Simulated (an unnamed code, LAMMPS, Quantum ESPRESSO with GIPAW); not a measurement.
# 29Si and 27Al NMR of a model of silicon aluminium oxynitride glass

Aim: build a small model, relax it by DFT, and compute the NMR parameters of every atom, sorted by its surroundings. The system is a silicon aluminium oxynitride glass of 26 atoms, Si5Al2Ca4O11N4.

Most raw output is cut from this account.

## Step 1: Melt and quench

A disordered network takes many picoseconds of dynamics to form, which is cheap only with a classical potential.

2 SiO2, 1 Si3N4, 1 Al2O3 and 4 CaO are placed at random in a cube, melted at 4000 K and cooled at 100 K/ps under a pair potential with partial charges, then annealed from 600 K and put through a short minimisation. The parameters are a working set for making starting structures, not a validated force field for this composition.

File glass.data:

```
glass

26 atoms
5 atom types

0 6.9174 xlo xhi
0 6.9174 ylo yhi
0 6.9174 zlo zhi

Masses

1 28.085 # Si
2 26.982 # Al
3 40.078 # Ca
4 15.999 # O
5 14.007 # N

Atoms # charge

1 1 2.4000 2.9118 3.4995 4.0037
2 1 2.4000 2.0329 5.9339 1.0273
3 1 2.4000 1.5900 0.1883 6.5541
4 1 2.4000 0.7092 5.5781 2.8612
5 1 2.4000 2.9384 2.4403 0.5124
6 2 1.8000 0.3142 2.7257 3.7362
7 2 1.8000 3.5702 1.8446 4.9617
8 3 1.2000 0.6418 2.8864 1.1095
9 3 1.2000 5.3254 4.7289 6.7454
10 3 1.2000 6.0042 1.7256 1.6578
11 3 1.2000 4.5513 0.8674 0.3850
12 4 -1.2000 5.9894 1.2060 6.0598
13 4 -1.2000 0.1095 6.7440 5.2093
14 4 -1.2000 5.5784 6.0330 1.2748
15 4 -1.2000 6.6086 4.6365 1.5045
16 4 -1.2000 3.3541 6.1933 5.7563
17 4 -1.2000 1.5946 0.7814 4.0408
18 4 -1.2000 1.9009 5.1726 4.9972
19 4 -1.2000 5.2511 5.7471 5.0379
20 4 -1.2000 4.5816 1.1848 3.3201
21 4 -1.2000 3.3337 5.4558 3.2862
22 4 -1.2000 3.8545 6.8480 1.8415
23 5 -1.8000 1.2148 2.1030 6.2551
24 5 -1.8000 3.7986 3.5566 5.5644
25 5 -1.8000 5.3267 4.1467 4.1982
26 5 -1.8000 1.2623 4.8105 6.7804
```

File in.glass:

```
units metal
atom_style charge
boundary p p p
read_data glass.data
pair_style hybrid/overlay coul/dsf 0.25 8.0 pedone 5.5
pair_coeff * * coul/dsf
pair_coeff 1 1 pedone 0 1 1 20 # Si-Si
pair_coeff 1 2 pedone 0 1 1 20 # Si-Al
pair_coeff 1 3 pedone 0 1 1 20 # Si-Ca
pair_coeff 1 4 pedone 0.340554 2.0067 2.1 1 # Si-O
pair_coeff 1 5 pedone 0.44272 2.0067 2.2 1 # Si-N
pair_coeff 2 2 pedone 0 1 1 20 # Al-Al
pair_coeff 2 3 pedone 0 1 1 20 # Al-Ca
pair_coeff 2 4 pedone 0.361581 1.900442 2.164818 0.9 # Al-O
pair_coeff 2 5 pedone 0.470055 1.900442 2.264818 0.9 # Al-N
pair_coeff 3 3 pedone 0 1 1 20 # Ca-Ca
pair_coeff 3 4 pedone 0.030211 2.241334 2.923245 5 # Ca-O
pair_coeff 3 5 pedone 0.0392743 2.241334 3.023245 5 # Ca-N
pair_coeff 4 4 pedone 0.042395 1.379316 3.618701 22 # O-O
pair_coeff 4 5 pedone 0.042395 1.379316 3.763449 22 # O-N
pair_coeff 5 5 pedone 0.042395 1.379316 3.913987 22 # N-N
neigh_modify every 1 delay 0 check yes one 4000
minimize 1e-6 1e-6 300 3000
reset_timestep 0
timestep 0.001
velocity all create 4000 1056 mom yes rot yes
thermo_style custom step temp pe press vol density
thermo 5000
fix 1 all nvt temp 4000 4000 0.1
run 20000
unfix 1
timestep 0.002
thermo 1541
dump 1 all custom 3700 quench.dump id type xs ys zs
dump_modify 1 sort id
fix 2 all nvt temp 4000 300 0.1
run 18500
unfix 2
undump 1
thermo 2500
fix 3 all npt temp 600 300 0.1 iso 1.0 1.0 1.0
run 15000
unfix 3
fix 4 all box/relax iso 0.0
minimize 1e-10 1e-8 2000 20000
write_dump all custom final.dump id type xs ys zs modify sort id
```

Started as:

```console
$ lmp -in in.glass -log none -nocite
```

## Step 2: Relaxing the model

NMR parameters follow bond lengths and angles closely, so the start is relaxed by DFT first. Cell and atoms are free.

This step: DFT, PBE, plane-wave PAW, default files, scalar-relativistic, relaxation (unnamed code).

File input.yaml:

```yaml
crystal:
  lattice:
    - [7.04030234, 0.0, 0.0]
    - [0.0, 7.04030234, 0.0]
    - [0.0, 0.0, 7.04030234]
  atoms:
    - { symbol: Si, position: [0.903716, 0.039415, 0.472957] }
    - { symbol: Si, position: [0.2675, 0.722371, 0.854785] }
    - { symbol: Si, position: [0.160171, 0.347281, 0.314095] }
    - { symbol: Si, position: [0.326989, 0.071435, 0.577879] }
    - { symbol: Si, position: [0.486595, 0.478692, 0.565119] }
    - { symbol: Al, position: [0.840857, 0.638557, 0.290034] }
    - { symbol: Al, position: [0.229693, 0.758383, 0.324871] }
    - { symbol: Ca, position: [0.527226, 0.995897, 0.112122] }
    - { symbol: Ca, position: [0.061217, 0.224047, 0.867529] }
    - { symbol: Ca, position: [0.808128, 0.708562, 0.757807] }
    - { symbol: Ca, position: [0.519049, 0.463045, 0.103084] }
    - { symbol: O, position: [0.461646, 0.59314, 0.769058] }
    - { symbol: O, position: [0.388426, 0.927908, 0.413228] }
    - { symbol: O, position: [0.983285, 0.448455, 0.220383] }
    - { symbol: O, position: [0.287128, 0.736087, 0.08229] }
    - { symbol: O, position: [0.757234, 0.118361, 0.320294] }
    - { symbol: O, position: [0.101134, 0.579591, 0.806335] }
    - { symbol: O, position: [0.828459, 0.026392, 0.691] }
    - { symbol: O, position: [0.281005, 0.244244, 0.142413] }
    - { symbol: O, position: [0.463407, 0.255833, 0.613864] }
    - { symbol: O, position: [0.719633, 0.711322, 0.090308] }
    - { symbol: O, position: [0.683499, 0.549284, 0.473796] }
    - { symbol: "N", position: [0.987723, 0.819381, 0.398742] }
    - { symbol: "N", position: [0.312442, 0.520659, 0.403857] }
    - { symbol: "N", position: [0.112608, 0.183969, 0.488918] }
    - { symbol: "N", position: [0.281364, 0.945123, 0.774071] }
  symmetry: { detect: false }
kpoints:
  mp_grid: { grid: [2, 2, 2] }
scf:
  occupations: { method: fermi_dirac, width: 0.05 }
hamiltonian:
  xc: pbe
output:
  forces: true
  stress: true
relax:
  f_tol: 0.04
  max_steps: 160
  escape_saddle: false
  cell: { stress_tol: 0.4, fix: [] }
```

Started as:

```console
$ dft run input.yaml --threads 4 --pin off --max-ram 10240MiB --backend cpu --events-out ev --progress --plain --runs-dir out
```

Elapsed: 95 s, on 4 threads; peak memory 1.2 GiB; 2.8 min of CPU time.

Relaxation path:

```csv
step,energy less that of the first step (eV),largest force component (eV/Å),pressure (GPa),volume (Å³)
1,0.0000,1.9648,3.39,348.96
2,-0.9831,1.2493,3.09,345.75
3,-1.2608,0.8398,0.95,347.91
4,-1.3092,0.7829,0.06,349.49
5,-1.3101,0.6099,0.10,349.85
6,-1.3647,0.3598,0.00,351.19
7,-1.3976,0.1333,0.02,349.87
8,-1.4009,0.0822,0.00,350.06
9,-1.4019,0.0237,0.00,350.02
10*,-1.4271,0.0236,0.10,350.02
```

Relaxation steps marked * repeat the geometry before them on a plane-wave basis chosen anew for their cell, so energy and pressure can jump there.

```csv
cell as run,before,after,change
a (Å),7.040,7.230,+2.7 %
b (Å),7.040,7.043,+0.0 %
c (Å),7.040,6.886,-2.2 %
α (°),90.00,92.91,+3.2 %
β (°),90.00,88.29,-1.9 %
γ (°),90.00,90.09,+0.1 %
volume (Å³/atom),13.42,13.46,+0.3 %
```

The atoms that moved most (Å, as changes of fractional coordinates times the final cell):

```csv
atom,dx,dy,dz,length
Ca11,-0.223,0.106,-0.259,0.358
N26,-0.219,0.142,0.094,0.278
Ca8,0.151,-0.119,0.168,0.255
Ca10,0.122,0.165,-0.074,0.218
O12,-0.055,0.190,-0.052,0.205
Ca9,-0.091,0.142,0.098,0.195
O21,-0.013,-0.186,-0.038,0.191
O16,0.123,-0.079,-0.118,0.188
```

Final coordinates:

```xyz
26
Lattice="7.2293 -0.0046 0.1053 -0.0046 7.0403 -0.1765 0.1053 -0.1765 6.8831" Properties=species:S:1:pos:R:3 pbc="T T T"
Si    6.6268    0.1900    3.3248
Si    1.9206    5.0534    5.7447
Si    1.2889    2.2880    2.0804
Si    2.3240    0.4184    4.0592
Si    3.5252    3.2693    3.8099
Al    6.1259    4.3212    1.9550
Al    1.6525    5.2383    2.2071
Ca    3.9695    6.8699    0.8191
Ca    0.4415    1.5658    6.0358
Ca    6.0412    5.0157    5.1017
Ca    3.5380    3.3458    0.4230
O     3.3605    4.2286    5.1855
O     2.9077    6.4178    2.7546
O     7.2220    2.9906    1.4602
O     2.1922    5.2206    0.4845
O     5.6307    0.6939    2.1452
O     0.7281    3.9798    5.4997
O     6.0861    0.2153    4.9123
O     2.1408    1.5933    0.8416
O     3.3627    1.7142    4.3792
O     5.1952    4.8023    0.5340
O     5.0267    3.6780    3.2925
N     7.1550    5.5895    2.8039
N     2.3392    3.5591    2.6407
N     0.8949    1.1998    3.3610
N     1.8918    6.6584    5.2845
```

## Step 3: Field gradients

Nuclei with spin above ½ feel the field gradient, which sets the width and offset of their lines. It is a ground-state property, so one SCF run gives it.

This step: DFT, PBE, plane waves, default PAW files, scalar-relativistic, field gradients, on the relaxed atoms.

File input.yaml:

```yaml
crystal:
  lattice:
    - [7.22926417, -0.00456602, 0.10533115]
    - [-0.00456602, 7.04033648, -0.17649243]
    - [0.10533115, -0.17649243, 6.88309876]
  atoms:
    - { symbol: Si, position: [0.90984217, 0.03936903, 0.47012086] }
    - { symbol: Si, position: [0.25375985, 0.73923631, 0.84968529] }
    - { symbol: Si, position: [0.17400929, 0.33281732, 0.30811679] }
    - { symbol: Si, position: [0.31297236, 0.07434933, 0.5868554] }
    - { symbol: Si, position: [0.47979937, 0.47868138, 0.55844418] }
    - { symbol: Al, position: [0.84358201, 0.62152299, 0.2870635] }
    - { symbol: Al, position: [0.2241583, 0.75262776, 0.33652664] }
    - { symbol: Ca, position: [0.54772597, 0.97954557, 0.13573321] }
    - { symbol: Ca, position: [0.04836183, 0.24455655, 0.88243271] }
    - { symbol: Ca, position: [0.82523317, 0.73169792, 0.74732354] }
    - { symbol: Ca, position: [0.48873294, 0.47721654, 0.06621263] }
    - { symbol: O, position: [0.45413445, 0.62002255, 0.76231341] }
    - { symbol: O, position: [0.39671452, 0.92230512, 0.41777658] }
    - { symbol: O, position: [0.99623704, 0.43063813, 0.20794295] }
    - { symbol: O, position: [0.30246783, 0.74385389, 0.08483636] }
    - { symbol: O, position: [0.77453743, 0.10664668, 0.30254232] }
    - { symbol: O, position: [0.08924814, 0.58572133, 0.81267362] }
    - { symbol: O, position: [0.83166315, 0.04871634, 0.70219291] }
    - { symbol: O, position: [0.29446629, 0.22959956, 0.12365764] }
    - { symbol: O, position: [0.45604681, 0.25972408, 0.63590271] }
    - { symbol: O, position: [0.71784428, 0.68469139, 0.08414584] }
    - { symbol: O, position: [0.68864312, 0.53493285, 0.48152908] }
    - { symbol: "N", position: [0.98422462, 0.80491593, 0.41294117] }
    - { symbol: "N", position: [0.3181811, 0.51555779, 0.39200102] }
    - { symbol: "N", position: [0.11674351, 0.18280755, 0.49119608] }
    - { symbol: "N", position: [0.25080445, 0.96568008, 0.78867255] }
  symmetry: { detect: false }
kpoints:
  mp_grid: { grid: [2, 2, 2] }
scf:
  occupations: { method: fixed }
hamiltonian:
  xc: pbe
  pseudopotentials: { kind: paw, frozen_core: stored }
output:
  forces: true
  stress: true
  efg:
    quadrupole_moments_barn: { Al: 0.1466, Ca: -0.0408, O: -0.02558, "N": 0.02044 }
```

Started as:

```console
$ dft run input.yaml --threads 2 --pin off --max-ram 5120MiB --backend cpu --events-out ev --progress --plain --runs-dir out
```

The job ended after 12 s (2 threads; peak memory 0.83 GiB).

The largest coupling is 11.4 MHz, on Al7 (Al[4]).

## Step 4: Ground state in pw.x

The magnetic response is built on the occupied wave functions of its own program, converged tightly since errors pass straight into the currents.

A patched development version of Quantum ESPRESSO. The PAW files were made with ld1.x from the pslibrary 1.0.0 recipes, with GIPAW reconstruction switched on.

File scf.in:

```
&control
  calculation = 'scf'
  prefix = 'x'
  outdir = './tmp/'
  pseudo_dir = './'
/
&system
  ibrav = 0
  nat = 26
  ntyp = 5
  ecutwfc = 50
  ecutrho = 340
  nbnd = 76
  nosym = .true.
/
&electrons
  conv_thr = 1.0d-09
  mixing_beta = 0.7
  electron_maxstep = 100
/
ATOMIC_SPECIES
  Si 28.085 Si.pbe-n-kjpaw_psl.1.0.0-gipaw.UPF
  Al 26.982 Al.pbe-n-kjpaw_psl.1.0.0-gipaw.UPF
  Ca 40.078 Ca.pbe-spn-kjpaw_psl.1.0.0-gipaw.UPF
  O 15.999 O.pbe-n-kjpaw_psl.1.0.0-gipaw.UPF
  N 14.007 N.pbe-n-kjpaw_psl.1.0.0-gipaw.UPF
CELL_PARAMETERS angstrom
  7.22926417 -0.00456602 0.10533115
  -0.00456602 7.04033648 -0.17649243
  0.10533115 -0.17649243 6.88309876
ATOMIC_POSITIONS crystal
  Si 0.90984217 0.03936903 0.47012086
  Si 0.25375985 0.73923631 0.84968529
  Si 0.17400929 0.33281732 0.30811679
  Si 0.31297236 0.07434933 0.58685540
  Si 0.47979937 0.47868138 0.55844418
  Al 0.84358201 0.62152299 0.28706350
  Al 0.22415830 0.75262776 0.33652664
  Ca 0.54772597 0.97954557 0.13573321
[... 14 atom lines left out ...]
  N 0.98422462 0.80491593 0.41294117
  N 0.31818110 0.51555779 0.39200102
  N 0.11674351 0.18280755 0.49119608
  N 0.25080445 0.96568008 0.78867255
K_POINTS automatic
  2 2 2 1 1 1
```

Started as:

```console
$ mpirun -np 4 pw.x -nk 2 -in scf.in > scf.out
```

## Step 5: Magnetic response

A weak, long-wave magnetic field induces currents, and the field that they make at each nucleus is its shielding.

File nmr.in:

```
&inputgipaw
  job = 'nmr'
  prefix = 'x'
  tmp_dir = './tmp/'
  restart_mode = 'from_scratch'
  verbosity = 'low'
  q_gipaw = 0.01
  spline_ps = .true.
  conv_threshold = 1.0d-12
  use_nmr_macroscopic_shape = .false.
  pawproj(1) = .true.
  pawproj(2) = .true.
  pawproj(3) = .true.
  pawproj(4) = .true.
  pawproj(5) = .true.
/
```

Started as:

```console
$ mpirun -np 4 gipaw.x -in nmr.in > nmr.out
```

This build of gipaw.x prints that it isn't audited and that its numbers are no references by themselves.

The f-sum rule, a check on cutoff and mesh, is missed by at most 0.057 electrons on its diagonal, or 0.002 an atom.

## Step 6: Sites, surroundings and shifts

To read the numbers as a spectroscopist would, each atom is sorted by its first and second neighbours.

The shieldings hold no macroscopic shape term. Neighbours count within bond cut-offs, each next neighbour once, also across a shared edge; Qn counts bridges to any network cation, and angles are those at anions between two network cations; modifiers count anions within a fixed reach (Li 2.6, Na and Ca 3.0, Sr 3.2, Ba 3.4, K 3.45 Å to O), and bonds to H stay out of an anion's mean; (×n) marks like atoms. Qn is a tetrahedron with n bridging anions; a number in brackets is a coordination number. C_Q is for 27Al, 17O, 14N and 43Ca.

```csv
atom,surroundings,further,mean bond (Å),bridge angle (°),σ_iso (ppm),span (ppm),C_Q (MHz),η_Q
Si1,SiN2O2,"next 2 Al, 2 Si (an anion bridges three)",1.717,-,391.2,110.3,-,-
Si2,SiNO3,"next 1 Al, 2 Si",1.678,137,400.3,153.4,-,-
Si3,SiN2O2,"next 2 Al, 3 Si (an anion bridges three)",1.692,133,377.6,46.4,-,-
Si4,SiN2O2,"next 1 Al, 4 Si (an anion bridges three)",1.694,127,387.9,82.6,-,-
Si5,SiNO3,"next 2 Al, 3 Si (an anion bridges three)",1.670,137,398.9,52.5,-,-
Al6,Al[4],"NO3; next 1 Al, 3 Si (an anion bridges three)",1.812,141,475.5,72.7,-9.11,0.71
Al7,Al[4],"N2O2; next 1 Al, 5 Si (an anion bridges three)",1.827,131,469.4,91.9,-11.38,0.51
Ca8,Ca[5],O5,2.373,-,1069,87,4.23,0.88
Ca9,Ca[6],N2O4,2.529,-,1083,88,4.38,0.97
Ca10,Ca[6],NO5,2.475,-,1029,125,2.35,0.86
Ca11,Ca[5],NO4,2.343,-,997,275,8.25,0.24
O12,bridging Si-O-Si,near 2 Ca,1.718,128,140.4,26.9,-4.63,0.58
O13,bridging Al-O-Si,near 1 Ca,1.726,112,133.0,94.8,-3.24,0.89
O14,bridging Al-O-Si,near 1 Ca,1.719,133,156.2,26.3,-3.79,0.78
O15,bridging Al-O-Si,near 2 Ca,1.736,150,125.0,67.7,-3.74,0.38
O16,non-bridging Si-O,near 1 Ca,1.624,-,63.5,180.4,-3.76,0.35
O17,non-bridging Si-O,near 2 Ca,1.623,-,72.5,112.9,-3.77,0.47
O18,non-bridging Si-O,near 2 Ca,1.677,-,43.9,164.1,-3.71,0.34
O19,non-bridging Si-O,near 3 Ca,1.656,-,45.7,138.4,-2.73,0.68
O20,bridging Si-O-Si,-,1.678,135,160.7,28.6,-5.69,0.33
O21,non-bridging Al-O,near 3 Ca,1.766,-,33.0,132.9,-1.89,0.81
O22,bridging Al-O-Si,near 1 Ca,1.743,149,156.1,46.8,-4.44,0.47
N23,N on 3 (AlAlSi),near 1 Ca,1.810,-,150.1,11.5,-1.21,0.86
N24,N on 3 (AlSiSi),near 1 Ca,1.766,-,142.0,25.9,-1.40,0.85
N25,N on 3 (SiSiSi),near 1 Ca,1.769,-,131.8,14.4,-1.78,0.18
N26,bridging Si-N-Si,near 1 Ca,1.670,133,125.0,19.0,1.70,0.30
```

Gathered by surroundings (P_Q = |C_Q| (1 + η²/3)^½):

```csv
nucleus,surroundings,atoms,scale,mean (ppm),range (ppm),mean P_Q (MHz)
29Si,SiN2O2,3,σ_iso,385.6,377.6 to 391.2,-
29Si,SiNO3,2,σ_iso,399.6,398.9 to 400.3,-
27Al,Al[4],2,σ_iso,472.5,469.4 to 475.5,10.86
17O,non-bridging Al-O,1,σ_iso,33.0,-,2.09
17O,non-bridging Si-O,4,σ_iso,56.4,43.9 to 72.5,3.61
17O,bridging Al-O-Si,4,σ_iso,142.6,125.0 to 156.2,4.06
17O,bridging Si-O-Si,2,σ_iso,150.6,140.4 to 160.7,5.33
15N,bridging Si-N-Si,1,σ_iso,125.0,-,-
15N,N on 3 (SiSiSi),1,σ_iso,131.8,-,-
15N,N on 3 (AlSiSi),1,σ_iso,142.0,-,-
15N,N on 3 (AlAlSi),1,σ_iso,150.1,-,-
43Ca,Ca[5],2,σ_iso,1033,997 to 1069,6.54
43Ca,Ca[6],2,σ_iso,1056,1029 to 1083,3.82
```

## Step 7: Summary of results

* non-bridging anions per network cation: 0.71
* 29Si, SiN2O2: 3 atoms, mean σ_iso 385.6 ppm
* 29Si, SiNO3: 2 atoms, mean σ_iso 399.6 ppm
* 27Al, Al with 4 neighbours: 2 atoms, mean σ_iso 472.5 ppm, mean P_Q 10.86 MHz
* 17O, non-bridging Al-O: 1 atom, mean σ_iso 33.0 ppm, mean P_Q 2.09 MHz
* 17O, non-bridging Si-O: 4 atoms, mean σ_iso 56.4 ppm, mean P_Q 3.61 MHz
* 17O, bridging Al-O-Si: 4 atoms, mean σ_iso 142.6 ppm, mean P_Q 4.06 MHz
* 17O, bridging Si-O-Si: 2 atoms, mean σ_iso 150.6 ppm, mean P_Q 5.33 MHz
* 15N, bridging Si-N-Si: 1 atom, mean σ_iso 125.0 ppm
* 15N, N on 3 (SiSiSi): 1 atom, mean σ_iso 131.8 ppm
* 15N, N on 3 (AlSiSi): 1 atom, mean σ_iso 142.0 ppm
* 15N, N on 3 (AlAlSi): 1 atom, mean σ_iso 150.1 ppm
* 43Ca, Ca with 5 neighbours: 2 atoms, mean σ_iso 1033 ppm, mean P_Q 6.54 MHz
* 43Ca, Ca with 6 neighbours: 2 atoms, mean σ_iso 1056 ppm, mean P_Q 3.82 MHz

What this shows: The 26 atoms fall into 13 classes of surroundings; 29Si covers σ_iso 377.6 to 400.3 ppm over SiN2O2 and SiNO3. Non-bridging oxygens have smaller couplings than bridging ones (mean P_Q 3.3 against 4.5 MHz), as their bonds to the modifiers are more ionic. Al-O-Si bridges have a mean P_Q of 4.1 MHz and Si-O-Si bridges 5.3 MHz, the drop that parts them in ¹⁷O MQMAS. The cell grew by 0.3 % in volume. A cell this small, quenched at 100 K/ps, samples local units but gives no reliable shares of them. Strain and the lack of motion tend to raise the couplings of tetrahedral and modifier sites above measured ones. Non-bridging oxygen on aluminium is rare in real glasses unless modifiers are in large excess, and a fast quench makes more of it. In tests on four oxide crystals this set-up gave field gradients 4 to 9 % above those of a second PAW code at oxygen, and 6 % below at Al in corundum. Semilocal functionals place the empty d states of Ca too low, which deshields neighbouring O and F too much. The k mesh (2×2×2, shifted) is coarse and was not converged for this cell.

[Logs are printed without paths, hosts, clocks, repeated set-up lines and the standing remarks that a program may print on its own settings, such as how far it seeks lower states.]

[Hosts, paths, dates, database ids (printed as entryN), source tags and the programs' standing remarks are cut or masked in the printed files.]

[Where a shifted k mesh is named, it is that of the shielding runs; field gradients and relaxations by the unnamed code can have run on the unshifted mesh.]

[This study's Quantum ESPRESSO runs used a patched development version (8.0dev).]
